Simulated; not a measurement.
# Stack of 2H-MoOSe under Ti2CF2 MXene, upper layer turned by 180° in a perpendicular field, part 2 of 3

Wanted: the out-of-plane response of the stack of 2H-MoOSe under Ti2CF2 MXene, upper layer turned by 180°. A positive field points along +c.

Plane-wave DFT, PBE-D3(BJ), built-in PAW.

So far. Step 2 (Relaxation): The lattice constant a goes from 3.087 to 3.038 Å.

### 3. Atoms held, field 0

A sawtooth potential applies the field, turning back in the middle of the vacuum. With the dipole correction the typed value is the field outside the slab. The induced dipole is small, so the SCF threshold is tight.

The cell differs from the one that the last finished run ended in (c 43.883 → 28.049 Å).

The input, input.yaml:

```yaml
crystal:
  lattice:
    - [3.0383875442, 0.0, 0.0]
    - [-1.5191937721, 2.6313207998, 0.0]
    - [0.0, 0.0, 28.0490658355]
  atoms:
    - { symbol: Se, position: [0.3333333333, 0.6666666667, 0.320866301] }
    - { symbol: Mo, position: [0.0, 0.0, 0.3841182185] }
    - { symbol: O, position: [0.3333333333, 0.6666666667, 0.4239942105] }
    - { symbol: F, position: [0.0, 0.0, 0.5095911606] }
    - { symbol: Ti, position: [0.6666666667, 0.3333333333, 0.5533060757] }
    - { symbol: C, position: [0.3333333333, 0.6666666667, 0.5939592463] }
    - { symbol: Ti, position: [0.0, 0.0, 0.6344579969] }
    - { symbol: F, position: [0.6666666667, 0.3333333333, 0.679133699] }
kpoints:
  mp_grid: { grid: [18, 18, 1] }
  band_path:
    path: [[0, 0, 0], [0.5, 0, 0], [0.33333333, 0.33333333, 0], [0, 0, 0]]
    npoints: 16
hamiltonian:
  xc: pbe
  dispersion: d3bj
scf:
  occupations: { method: fermi_dirac, width: 0.05 }
  convergence: { dr2_threshold: 1.0e-10 }
efield:
  axis: 3
  dipole_correction: true
  ramp_position: 0.97
  ramp_width: 0.06
  amplitude: 0
output:
  dos: { projected: true, e_range: [-6, 5] }
  bader: true
  write_potential: true
  write_density: true
  volumetric_format: npy
  elf: true
```

On the command line:

```
dft run input.yaml --threads 4 --pin off --max-ram 6144MiB --backend cpu --events-out ev --progress --plain --runs-dir out
```

Numbers of over 12 decimals in the logs are rounded to 6 here.

The program printed:

```text
[...]
Crystal: 8 atoms, lattice volume = 224.252 Å³
Basis set: ecut = 420 eV, 4341 PW (Γ)
Bands: 47, of which v1, the nominal top of the filled ones, is band 39 counted from 1 (38 counted from 0)
Symmetry: 6 space group operations
[...]
k-points: 37 of 324 (time reversal used)
[...]
SCF iter   1: F=—  HF=-17868.034056 eV  |F-HF|=—  |Δ(HF+E_count)|=         —  Δρ=6.87e-3  dr2=6.42e-1  ethr=1.77e-3  p=-0.020 e·Å  D=-1.57e-2 V/Å  ΔV_dip=0.44 eV  dr2_dipole=1.09e-1  V_vac-E_F(+/−)=4.97/4.53 eV  ⟨swp⟩=7.6  Hψ=7445  notcnv=0  defer=1
efield: sawtooth ramp at fractional position 0.9700 (set: `efield.ramp_position`, or a place that a band, a saddle search or an elastic batch's reference lends), width 0.0600; the density the first Hamiltonian is built on has a dipole p = -0.020 e·Å; the dipole correction subtracts the counter field D = -1.57e-2 V/Å, which shifts the + side's vacuum level by +0.44 eV against the − side's; the planar-averaged density in the ramp window peaks in size at 3.8e-5 e/Å³
[...]
SCF iter   2: F=—  HF=-17868.139265 eV  |F-HF|=—  |Δ(HF+E_count)|=   1.05e-1  Δρ=1.06e-2  dr2=1.55e0  ethr=8.23e-4  p=0.007 e·Å  D=5.79e-3 V/Å  ΔV_dip=-0.16 eV  dr2_dipole=3.30e-1  V_vac-E_F(+/−)=4.65/4.82 eV  ⟨swp⟩=3.3  Hψ=3166  notcnv=0  defer=43  recentre
[...]
SCF iter  16: F=-17867.974456 eV  HF=-17867.974456 eV  |F-HF|=9.82e-11  |Δ(HF+E_count)|=  3.75e-10  Δρ=1.03e-7  dr2=9.66e-11  ethr=1.00e-12  p=-0.069 e·Å  D=-5.57e-2 V/Å  ΔV_dip=1.56 eV  dr2_dipole=4.06e-11  V_vac-E_F(+/−)=4.79/3.23 eV  ⟨swp⟩=7.1  Hψ=5570  notcnv=0
SCF 1 converged in 16 iterations: F = -17867.974456 eV  dr2 = 9.66e-11
[...]
NSCF: frozen V_eff on 49 k-points
efield: sawtooth ramp at fractional position 0.9700 (kept from the solve that this one continues, or follows in the run), width 0.0600; the density the first Hamiltonian is built on has a dipole p = -0.069 e·Å; the dipole correction subtracts the counter field D = -5.57e-2 V/Å, which shifts the + side's vacuum level by +1.56 eV against the − side's; the planar-averaged density in the ramp window peaks in size at 7.0e-6 e/Å³
[...]
SCF converged after 16 iterations
Free energy (F): -17867.974456 eV
[...]
Internal energy: -17867.956578 eV  (E = F + TS)
E sigma→0 (E₀):  -17867.965517 eV
Entropy (-TS):   -0.017877 eV (-2.235 meV/atom)
Fermi energy:    3.587365 eV
Dipole field:    D = -0.055679 V/Å  (p = -0.069003 e·Å, saw-weighted, corrected)
Work function:   Φ+ = 4.7918 eV   Φ− = 3.2301 eV
Levels:          The Fermi level and band energies are counted from a zero that moves with the ramp; work functions are not
[...]
--- Band table (eV; the first three rows and the last of 37) ---
  k-point 0: bands = [... 35 lower, 1.0503, 1.0503, 2.6620, 3.5507, 3.5507, 3.8266, 4.7555, 4.7555, ... 4 higher]
  k-point 1: bands = [... 35 lower, 0.9318, 1.0065, 2.6118, 3.4985, 3.6073, 3.8582, 4.7332, 4.7877, ... 4 higher]
  k-point 2: bands = [... 35 lower, 0.8603, 0.9000, 2.4415, 3.3209, 3.7672, 3.9777, 4.6336, 4.8316, ... 4 higher]
  k-point 36: bands = [... 35 lower, -0.3950, 0.1187, 1.5625, 3.6073, 4.0204, 4.5932, 4.6265, 4.9667, ... 4 higher]
--- Bader charges: 8 sites ---
  site symbol  charge [e]  shift [e]
     0     Se     -0.4309     0.0005
     1     Mo      1.4189     0.0000
     2      O     -1.0058     0.0005
     3      F     -0.7575     0.0002
     4     Ti      1.7327     0.0001
     5      C     -1.9194     0.0005
     6     Ti      1.7230     0.0001
     7      F     -0.7610     0.0002
  estimated error of the sums over rays = 6.6e-4 e
```

Elapsed: 33 s, on 4 threads of Arm Neoverse V2, shared host; peak memory 0.87 GiB; 2.1 min of CPU time.

Numbers from this step:

```yaml
energy_at_zero_smearing: -17867.9655 eV
work_function_upper_face: 4.792 eV
work_function_lower_face: 3.230 eV
dipole_along_the_normal: -0.06900 e·Å
step_between_the_vacuum_levels: 1.562 eV
```

Running mean over a fixed 2.8 Å (it still follows the layers) of the planar mean; the ramp of the sawtooth is left out. Table of electron's electrostatic potential energy less the Fermi level by z:

z (Å), electron's electrostatic potential energy less the Fermi level (eV) and a bar from the least value:
```
      3.5        3.2 ###########################
      4.0        3.2 ###########################
      4.5        3.2 ###########################
      5.0        3.2 ###########################
      5.5        3.2 ###########################
      6.0        3.2 ###########################
      6.5        3.0 ###########################
      7.0        2.0 #########################
      7.5        0.1 ######################
      8.0       -1.9 ###################
      8.5       -3.8 ################
      9.0       -6.4 ###########
      9.5      -10.3 #####
     10.0      -12.6 #
     10.5      -13.1 
     11.0      -12.4 #
     11.5      -10.4 #####
     12.0       -6.6 ###########
     12.5       -2.4 ##################
     13.0       -0.7 #####################
     13.5       -0.6 #####################
     14.0       -2.4 ##################
     14.5       -5.4 #############
     15.0       -7.9 #########
     15.5       -9.6 ######
     16.0      -10.2 #####
     16.5      -10.8 ####
     17.0      -10.6 ####
     17.5      -10.0 #####
     18.0       -9.2 #######
     18.5       -7.1 ##########
     19.0       -4.4 ###############
     19.5       -1.3 ####################
     20.0        1.1 ########################
     20.5        3.2 ###########################
     21.0        4.5 ##############################
     21.5        4.8 ##############################
     22.0        4.8 ##############################
     22.5        4.8 ##############################
     23.0        4.8 ##############################
     23.5        4.8 ##############################
     24.0        4.8 ##############################
     24.5        4.8 ##############################
```

The density of states has structure finer than the step of the table below, so its rows give means over 0.2 eV, whole bins alone (the curve runs from -6 to 1.33 eV). Peaks (eV: height): -3.93: 13.8, -3.63: 11.9, -3.49: 12.2, -2.06: 10.8, 0.31: 11.6, 1.03: 10.7, 1.20: 12.0.

Table of density of states by energy, zero at the Fermi level; means over each step:

```
energy (eV)  density of states (states/eV a cell)
       -5.8                                  5.07
       -5.6                                  1.90
       -5.4                                  3.03
       -5.2                                  2.04
       -5.0                                  1.40
       -4.8                                  1.42
       -4.6                                  5.69
       -4.4                                  2.60
       -4.2                                  2.40
       -4.0                                  6.70
       -3.8                                  5.33
       -3.6                                  8.05
       -3.4                                  5.45
       -3.2                                  3.03
       -3.0                                  4.95
       -2.8                                  3.56
       -2.6                                  1.03
       -2.4                                     0
       -2.2                                  1.14
       -2.0                                  5.96
       -1.8                                  1.21
       -1.6                                  1.20
       -1.4                                  1.22
       -1.2                                  1.30
       -1.0                                  1.33
       -0.8                                  1.13
       -0.6                                  1.29
       -0.4                                  1.71
       -0.2                                  1.28
        0.0                                  2.02
        0.2                                  4.39
        0.4                                  6.59
        0.6                                  2.47
        0.8                                  2.22
        1.0                                  6.57
        1.2                                  6.39
```

Projected DOS per atom over height of the atomic layer and energy from the Fermi level. Layers: Se Mo O F Ti C Ti F from below.

Ten even steps from '0' (0.00 states/eV) to '9' (3.21 states/eV), each cell a mean:
```
29102020
14002020
14002020
26002020
00001010
00002020
00001010
00001010
00001010
03100000
16200000
00000000
23001210
11001310
11003940
72301310
20101210
10101410
10100000
10300000
11500000
25800000
```
Columns: height of the atomic layer (Å) from 9 to 19.0 (not evenly spaced); rows upwards: energy from the Fermi level (eV) from -5.96 to 1.33.

Electronic bands along the path, in eV, zero at the Fermi level:

```
  point  band 36  band 37  band 38  band 39  band 40  band 41  band 42  band 43
      Γ    -2.54    -2.54    -0.93    -0.04    -0.04     0.24     1.17     1.17
halfway    -2.90    -2.87    -1.97    -0.99     0.34     0.88     0.95     1.05
      M    -2.96    -2.63    -2.05    -1.76     0.54     1.08     1.58     1.93
halfway    -3.76    -3.46    -1.87    -0.72     0.29     1.29     1.35     1.58
      K    -3.98    -3.47    -2.02     0.02     0.43     1.01     1.04     1.38
halfway    -3.43    -3.34    -1.95    -0.25    -0.09     0.23     1.03     1.50
      Γ    -2.54    -2.54    -0.93    -0.04    -0.04     0.24     1.17     1.17
```

ELF in the ca plane at fractional y = 0.667, with atoms of Se and O and C within 0.2 Å of it. It is the smooth field of the valence electrons, not physical close to the nuclei.

Ten even steps from '0' (0.00) to '9' (0.89), each cell a mean:
```
23343224421100025631121331221366410000000000
12333124421000025631221231221366410000000000
67777522224541013420123664110244210000000000
99878731268985000100257888521011000000000000
98436741486798200002588438852000000000000000
98425741486698200002588328852000000000000000
99778741278986100001268888631000000000000000
78877522225651013320124774210133200000000000
```
Columns run along c (16.0 Å, from fractional 0.29 to 0.86 of the cell), rows up along a (3.0 Å). Atoms in or near the plane, at fractional coordinates: Se at (0.32, 0.33), O at (0.42, 0.33), C at (0.59, 0.33).

Valence density in the ca plane at fractional y = 0.667, with atoms of Se and O and C within 0.2 Å of it. It is the smooth field of the valence electrons, not physical close to the nuclei.

Ten steps, logarithmic in the rise over the least value, from '0' (0 e/Å³) to '9' (27 e/Å³), each cell a mean:
```
00000000000000000001111233210000011212211112
00000000000000000001111233210000012212221112
00000000000000000012222222221100001111122221
00000000000000000135542111244310000001123332
00000000000000001258963212466520000001134442
00000000000000001259973212466520000001134442
00000000000000000135642111344310000001123332
00000000000000000112222222222100001111122222
```
Columns run along c (16.0 Å, from fractional 0.07 to 0.64 of the cell), rows up along a (3.0 Å). Atoms in or near the plane, at fractional coordinates: Se at (0.32, 0.33), O at (0.42, 0.33), C at (0.59, 0.33).

Electrostatic potential energy in the ca plane at fractional y = 0.667, with atoms of Se and O and C within 0.2 Å of it. With pseudopotentials it is smooth inside the atoms' cores, unlike the true potential.

Ten even steps from '0' (-32 eV) to '9' (8 eV), each cell a mean:
```
98888753358999999886557887546789999999999999
99888753358999999886456887546789999999999999
87657765578999999987667887667889999999999999
74343677774489999988887436888899999999999999
64664488830039999998883003888999999999999999
54664488820039999998883002888999999999999999
74443677762279999998886226888899999999999999
87556776678899999987777877767899999999999999
```
Columns run along c (16.0 Å, from fractional 0.29 to 0.86 of the cell; values clipped at the 3rd and 97th percentile), rows up along a (3.0 Å). Atoms in or near the plane, at fractional coordinates: Se at (0.32, 0.33), O at (0.42, 0.33), C at (0.59, 0.33).

The work function of the upper face is 4.79 eV.

### 4. Atoms held, field 0.1 V/Å

Edit input.yaml of step 3 so:

```diff
@@ -30,6 +30,4 @@
   ramp_width: 0.06
-  amplitude: 0
+  amplitude: 0.1
 output:
-  dos: { projected: true, e_range: [-6, 5] }
-  bader: true
   write_potential: true
@@ -37,2 +35 @@
   volumetric_format: npy
-  elf: true
```

The program printed:

```text
[...]
Crystal: 8 atoms, lattice volume = 224.252 Å³
Basis set: ecut = 420 eV, 4341 PW (Γ)
Bands: 47, of which v1, the nominal top of the filled ones, is band 39 counted from 1 (38 counted from 0)
Symmetry: 6 space group operations
[...]
k-points: 37 of 324 (time reversal used)
[...]
k-point 0: bands = [... 35 lower, 1.0121, 1.0121, 2.6239, 3.5239, 3.5239, 3.8011, 4.7184, 4.7184, ... 4 higher]
  k-point 1: bands = [... 35 lower, 0.9018, 0.9682, 2.5739, 3.4719, 3.5806, 3.8327, 4.6959, 4.7505, ... 4 higher]
  k-point 2: bands = [... 35 lower, 0.8339, 0.8620, 2.4040, 3.2947, 3.7405, 3.9523, 4.5929, 4.7939, ... 4 higher]
  k-point 36: bands = [... 35 lower, -0.4379, 0.0924, 1.5239, 3.5697, 3.9953, 4.5670, 4.6005, 4.9242, ... 4 higher]
[key lines of the parts left out:]
SCF converged after 26 iterations
Free energy (F): -17867.970043 eV
Fermi energy:    3.558922 eV
Dipole field:    D = -0.015497 V/Å  (p = -0.019206 e·Å, saw-weighted, corrected)
```

The job ended after 27 s (4 threads; peak memory 0.84 GiB; 1.8 min of CPU time).

The dipole is -0.0192 e·Å, 0.0498 e·Å from its value without field.

### 5. Single point, field -0.1 V/Å

Edit input.yaml of step 4 so:

```diff
@@ -30,3 +30,3 @@
   ramp_width: 0.06
-  amplitude: 0.1
+  amplitude: -0.1
 output:
```

The program printed:

```text
[...]
Crystal: 8 atoms, lattice volume = 224.252 Å³
Basis set: ecut = 420 eV, 4341 PW (Γ)
Bands: 47, of which v1, the nominal top of the filled ones, is band 39 counted from 1 (38 counted from 0)
Symmetry: 6 space group operations
[...]
k-points: 37 of 324 (time reversal used)
[...]
k-point 0: bands = [... 35 lower, 1.0890, 1.0890, 2.7004, 3.5760, 3.5760, 3.8506, 4.7930, 4.7930, ... 4 higher]
  k-point 1: bands = [... 35 lower, 0.9710, 1.0452, 2.6500, 3.5237, 3.6326, 3.8822, 4.7710, 4.8253, ... 4 higher]
  k-point 2: bands = [... 35 lower, 0.8850, 0.9387, 2.4794, 3.3457, 3.7924, 4.0016, 4.6743, 4.8697, ... 4 higher]
  k-point 36: bands = [... 35 lower, -0.3517, 0.1436, 1.6016, 3.6453, 4.0442, 4.6178, 4.6511, 5.0098, ... 4 higher]
[key lines of the parts left out:]
SCF converged after 26 iterations
Free energy (F): -17867.983841 eV
Fermi energy:    3.614315 eV
Dipole field:    D = -0.095764 V/Å  (p = -0.118680 e·Å, saw-weighted, corrected)
```

Wall time 27 s (4 threads); peak memory 0.84 GiB.

The dipole is -0.119 e·Å, -0.0497 e·Å from its value without field.

### 6. Single point, field 0.2 V/Å

Edit input.yaml of step 5 so:

```diff
@@ -30,3 +30,3 @@
   ramp_width: 0.06
-  amplitude: -0.1
+  amplitude: 0.2
 output:
```

The program printed:

```text
[...]
Crystal: 8 atoms, lattice volume = 224.252 Å³
Basis set: ecut = 420 eV, 4341 PW (Γ)
Bands: 47, of which v1, the nominal top of the filled ones, is band 39 counted from 1 (38 counted from 0)
Symmetry: 6 space group operations
[...]
k-points: 37 of 324 (time reversal used)
[...]
k-point 0: bands = [... 35 lower, 0.9742, 0.9742, 2.5858, 3.4958, 3.4958, 3.7743, 4.6815, 4.6815, ... 4 higher]
  k-point 1: bands = [... 35 lower, 0.8748, 0.9303, 2.5360, 3.4440, 3.5525, 3.8059, 4.6587, 4.7135, ... 4 higher]
  k-point 2: bands = [... 35 lower, 0.8056, 0.8247, 2.3666, 3.2671, 3.7125, 3.9256, 4.5519, 4.7563, ... 4 higher]
  k-point 36: bands = [... 35 lower, -0.4805, 0.0647, 1.4855, 3.5324, 3.9688, 4.5396, 4.5731, 4.8818, ... 4 higher]
[key lines of the parts left out:]
SCF converged after 27 iterations
Free energy (F): -17867.970618 eV
Fermi energy:    3.529159 eV
Dipole field:    D = 0.024793 V/Å  (p = 0.030725 e·Å, saw-weighted, corrected)
```

Wall time 28 s (4 threads); peak memory 0.84 GiB; 1.8 min of CPU time.

The dipole is 0.0307 e·Å, 0.0997 e·Å from its value without field.

### 7. Single point, field -0.2 V/Å

Edit input.yaml of step 6 so:

```diff
@@ -30,3 +30,3 @@
   ramp_width: 0.06
-  amplitude: 0.2
+  amplitude: -0.2
 output:
```

The program printed:

```text
[...]
Crystal: 8 atoms, lattice volume = 224.252 Å³
Basis set: ecut = 420 eV, 4341 PW (Γ)
Bands: 47, of which v1, the nominal top of the filled ones, is band 39 counted from 1 (38 counted from 0)
Symmetry: 6 space group operations
[...]
k-points: 37 of 324 (time reversal used)
[...]
k-point 0: bands = [... 35 lower, 1.1286, 1.1286, 2.7395, 3.5996, 3.5996, 3.8729, 4.8313, 4.8313, ... 4 higher]
  k-point 1: bands = [... 35 lower, 1.0109, 1.0848, 2.6890, 3.5470, 3.6561, 3.9045, 4.8094, 4.8638, ... 4 higher]
  k-point 2: bands = [... 35 lower, 0.9079, 0.9784, 2.5180, 3.3688, 3.8159, 4.0238, 4.7156, 4.9087, ... 4 higher]
  k-point 36: bands = [... 35 lower, -0.3075, 0.1667, 1.6416, 3.6841, 4.0661, 4.6407, 4.6739, 5.0536, ... 4 higher]
[key lines of the parts left out:]
SCF converged after 26 iterations
Free energy (F): -17867.998185 eV
Fermi energy:    3.639468 eV
Dipole field:    D = -0.135693 V/Å  (p = -0.168163 e·Å, saw-weighted, corrected)
```

The job ended after 27 s (4 threads; peak memory 0.84 GiB).

The dipole is -0.168 e·Å, -0.0992 e·Å from its value without field.

### 8. Atoms held, field 0.35 V/Å

Edit input.yaml of step 7 so:

```diff
@@ -30,4 +30,6 @@
   ramp_width: 0.06
-  amplitude: -0.2
+  amplitude: 0.35
 output:
+  dos: { projected: true, e_range: [-6, 5] }
+  bader: true
   write_potential: true
@@ -35 +37,2 @@
   volumetric_format: npy
+  elf: true
```

The program printed:

```text
[...]
Crystal: 8 atoms, lattice volume = 224.252 Å³
Basis set: ecut = 420 eV, 4341 PW (Γ)
Bands: 47, of which v1, the nominal top of the filled ones, is band 39 counted from 1 (38 counted from 0)
Symmetry: 6 space group operations
[...]
k-points: 37 of 324 (time reversal used)
[...]
--- Bader charges: 8 sites ---
  site symbol  charge [e]  shift [e]
     0     Se     -0.4459     0.0005
     1     Mo      1.4182     0.0000
     2      O     -1.0050     0.0005
     3      F     -0.7578     0.0002
     4     Ti      1.7324     0.0001
     5      C     -1.9191     0.0005
     6     Ti      1.7308     0.0001
     7      F     -0.7537     0.0002
  estimated error of the sums over rays = 6.6e-4 e
[key lines of the parts left out:]
SCF converged after 25 iterations
Free energy (F): -17867.980857 eV
Fermi energy:    3.482195 eV
Dipole field:    D = 0.085419 V/Å  (p = 0.105859 e·Å, saw-weighted, corrected)
```

Elapsed: 42 s, on 4 threads; peak memory 0.86 GiB.

The dipole is 0.106 e·Å, 0.175 e·Å from its value without field.

(Continued in part 3 of 3.)

[Logs are printed without paths, hosts, clocks, repeated set-up lines and the standing remarks that a program may print on its own settings, such as how far it seeks lower states.]

[Hosts, paths, dates, database ids (printed as entryN), source tags and the programs' standing remarks are cut or masked in the printed files.]

[Maps of the electrostatic potential energy from the program leave out the sawtooth potential of an applied field or a dipole correction, so their vacuum need not be flat; planar profiles and work functions include it.]

[The density of states shown here was stored with 400 of the rows of the run's finer table, so its peaks can read low, often by over a quarter, or be missed, and its means over a window can be off by a tenth or more.]
